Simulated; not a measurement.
# Changed inputs in constrained RPA: Tl2OsF6 (started from the K2PtCl6 type) (Fm-3m), part 2 of 2

Aim: hold the target of a cRPA run on Tl2OsF6 (started from the K2PtCl6 type) (Fm-3m) and move one thing at a time.

Constrained RPA on PBEsol, plane waves, PAW.

So far. Step 3 (Changed: 2×2×2 mesh): On the Os t2g shell, screening brings the on-site interaction from 12.3 eV down to U = 4.45 eV. Step 5 (Changed: smooth pair densities): On the Os t2g shell, screening brings the on-site interaction from 12.2 eV down to U = 4.48 eV.

The structure was built from a prototype and need not be the compound's stable phase.

### 7. Changed: LDA

This step: constrained RPA on LDA, plane waves, PAW.

File input.yaml:

```yaml
crystal:
  lattice:
    - [0.0, 4.27669485, 4.27669485]
    - [4.27669485, 0.0, 4.27669485]
    - [4.27669485, 4.27669485, 0.0]
  atoms:
    - { symbol: Tl, position: [0.25, 0.25, 0.25] }
    - { symbol: Tl, position: [0.75, 0.75, 0.75] }
    - { symbol: Os, position: [0.0, 0.0, 0.0] }
    - { symbol: F, position: [0.2275505318, 0.2275505318, 0.7724494682] }
    - { symbol: F, position: [0.7724494682, 0.7724494682, 0.2275505318] }
    - { symbol: F, position: [0.2275505318, 0.7724494682, 0.2275505318] }
    - { symbol: F, position: [0.7724494682, 0.2275505318, 0.7724494682] }
    - { symbol: F, position: [0.7724494682, 0.2275505318, 0.2275505318] }
    - { symbol: F, position: [0.2275505318, 0.7724494682, 0.7724494682] }
kpoints:
  mp_grid: { grid: [8, 8, 8] }
hamiltonian:
  xc: lda
scf:
  occupations: { method: gaussian, width: 0.08 }
  n_extra_bands: 19
  max_iter: 150
  lower_state_search: "off"
output:
  crpa:
    kmesh: [4, 4, 4]
    target_bands: [v2, c1]
    projections: [{ species: Os, l: d, shell: 5, orbitals: [dxz, dyz, dxy] }]
```

Run with:

```
$ dft run input.yaml --threads 4 --pin off --max-ram 14745MiB --backend cpu --events-out ev --progress --plain --runs-dir out
```

Numbers of over 12 decimals in the logs are rounded to 6 here.

The program printed:

```text
[...]
Crystal: 9 atoms, lattice volume = 156.443 Å³
Basis set: ecut = 420 eV, 3119 PW (Γ)
Bands: 61, of which v1, the nominal top of the filled ones, is band 42 counted from 1 (41 counted from 0)
Symmetry: 48 space group operations
[...]
k-points: 29 of 512
[...]
k-point 28: bands = [... 38 lower, 2.9758, 2.9758, 5.9781, 5.9781, 6.0252, 8.2154, 8.3009, 9.6778, ... 15 higher]
[...]
χ-basis size per q: N_G = 537..588
[...]
Site 2, 5D, 3 of 5 d orbitals (Wannier functions 1, 2, 3; wannier90's mr 2, 3, 5):
      screened: U = 4.3972 eV, U' = 3.6870 eV, J = 0.3011 eV
      screened, to within: U = 1.6e-2 eV, U' = 1.6e-2 eV, J = 6.4e-4 eV
      bare: V = 12.1716 eV, V' = 11.1250 eV, J = 0.4247 eV
[...]
[key lines of the parts left out:]
SCF converged after 9 iterations
Free energy (F): -38171.941091 eV
Fermi energy:    5.968146 eV
```

The job ended after 86 s (4 threads of Arm Neoverse V2, shared host; peak memory 1.2 GiB).

This step gave:

- U: 4.397 eV
- U prime (inter-orbital): 3.687 eV
- J: 0.3011 eV
- bare V: 12.17 eV
- bare J: 0.4247 eV
- stated bound on U: 0.01526 eV
- U over bare V: 0.3613
- electrons in the window: 4.000
- head of the constrained inverse dielectric matrix: 0.3357
- least eigenvalue of the projection's overlap: 0.6793
- target functions: 3
- bands in the sums: 86
- width of the target bands: 0.2606 eV
- weight of the projected orbitals in the window: 0.7167

On the Os t2g shell, screening brings the on-site interaction from 12.2 eV down to U = 4.40 eV.

### 8. Changed: volume +6 %

This step: constrained RPA on PBEsol, plane waves, PAW.

The cell differs from the one that the last finished run ended in (a 6.048 → 6.167 Å, b 6.048 → 6.167 Å, c 6.048 → 6.167 Å).

Changes to input.yaml since step 7:

```diff
@@ -2,5 +2,5 @@
   lattice:
-    - [0.0, 4.27669485, 4.27669485]
-    - [4.27669485, 0.0, 4.27669485]
-    - [4.27669485, 4.27669485, 0.0]
+    - [0.0, 4.3605729066, 4.3605729066]
+    - [4.3605729066, 0.0, 4.3605729066]
+    - [4.3605729066, 4.3605729066, 0.0]
   atoms:
@@ -18,3 +18,3 @@
 hamiltonian:
-  xc: lda
+  xc: pbesol
 scf:
@@ -29 +29,6 @@
     projections: [{ species: Os, l: d, shell: 5, orbitals: [dxz, dyz, dxy] }]
+  local_orbitals:
+    kmesh: [8, 8, 8]
+    orbitals: [{ species: Os, l: d, shell: 5, orbitals: [dxz, dyz, dxy] }]
+    window: { bands: [v2, c1] }
+    seedname: lo
```

The program printed:

```text
[...]
Crystal: 9 atoms, lattice volume = 165.829 Å³
Basis set: ecut = 420 eV, 3287 PW (Γ)
Bands: 61, of which v1, the nominal top of the filled ones, is band 42 counted from 1 (41 counted from 0)
Symmetry: 48 space group operations
[...]
k-points: 29 of 512
[...]
k-point 28: bands = [... 38 lower, 2.5313, 2.5313, 5.4286, 5.4286, 5.4687, 7.8638, 7.8825, 8.8677, ... 15 higher]
[...]
χ-basis size per q: N_G = 588..610
[...]
Site 2, 5D, 3 of 5 d orbitals (Wannier functions 1, 2, 3; wannier90's mr 2, 3, 5):
      screened: U = 4.5232 eV, U' = 3.8054 eV, J = 0.3024 eV
      screened, to within: U = 1.7e-2 eV, U' = 1.7e-2 eV, J = 6.4e-4 eV
      bare: V = 12.2023 eV, V' = 11.1502 eV, J = 0.4280 eV
[...]
[key lines of the parts left out:]
SCF converged after 9 iterations
Free energy (F): -38643.080664 eV
Fermi energy:    5.424545 eV
```

It took 93 s on 4 threads; peak memory 1.2 GiB; 5.9 min of CPU time.

Numbers from this step:

```
U                                                 : 4.523 eV
U prime (inter-orbital)                           : 3.805 eV
J                                                 : 0.3024 eV
bare V                                            : 12.20 eV
bare J                                            : 0.4280 eV
stated bound on U                                 : 0.01627 eV
U over bare V                                     : 0.3707
electrons in the window                           : 4.000
head of the constrained inverse dielectric matrix : 0.3535
least eigenvalue of the projection's overlap      : 0.6882
target functions                                  : 3
bands in the sums                                 : 86
r.m.s. miss of the model bands                    : 2.72e-5 eV
width of the target bands                         : 0.2138 eV
weight of the projected orbitals in the window    : 0.7210
```

On the Os t2g shell, screening brings the on-site interaction from 12.2 eV down to U = 4.52 eV.

### 9. Side by side

Times are wall times on 4 threads of Arm Neoverse V2, shared host, good to a factor of about two.

```
                  run  bare V (eV)  U (eV)  J (eV)  bound on U (eV)  width (eV)     time
        target window        12.20   4.459   0.302           0.0156        0.25     86 s
           2×2×2 mesh        12.28   4.453   0.302           0.0158        0.25     15 s
smooth pair densities        12.20   4.479   0.313           0.0019        0.25  1.9 min
                  LDA        12.17   4.397   0.301           0.0153        0.26     86 s
          volume +6 %        12.20   4.523   0.302           0.0163        0.21     93 s
```

### 10. What came out

| Property | Result |
| --- | --- |
| target window | U 4.46 eV, J 0.30 eV |
| 2×2×2 mesh | U 4.45 eV, J 0.30 eV |
| smooth pair densities | U 4.48 eV, J 0.31 eV |
| LDA | U 4.40 eV, J 0.30 eV |
| volume +6 % | U 4.52 eV, J 0.30 eV |

**Reading.** 2×2×2 mesh moves U by −0.01 eV (within the solver's bounds, for the mean over orbitals) at 0.17 times the time. Smooth pair densities moves U by +0.02 eV. LDA moves U by −0.06 eV. Volume +6 % moves U by +0.06 eV. The printed bound covers the solver alone, not the mesh, and no denser mesh than the base was run. The parent state is non-magnetic and the interaction static (zero frequency); U depends on the window and the orbitals, so it belongs to this model alone. Spin-orbit coupling, which is strong for atoms this heavy, is left out.

[Paths, hosts, dates, memory and timing lines, banners, echoed tables and standing remarks are left out of the program output.]

[Logs are printed without paths, hosts, clocks, repeated set-up lines and the standing remarks that a program may print on its own settings, such as how far it seeks lower states.]

[Runs of the session that timed out or met a known fault of the program may be left out.]

[Hosts, paths, dates, database ids (printed as entryN), source tags and the programs' standing remarks are cut or masked in the printed files.]
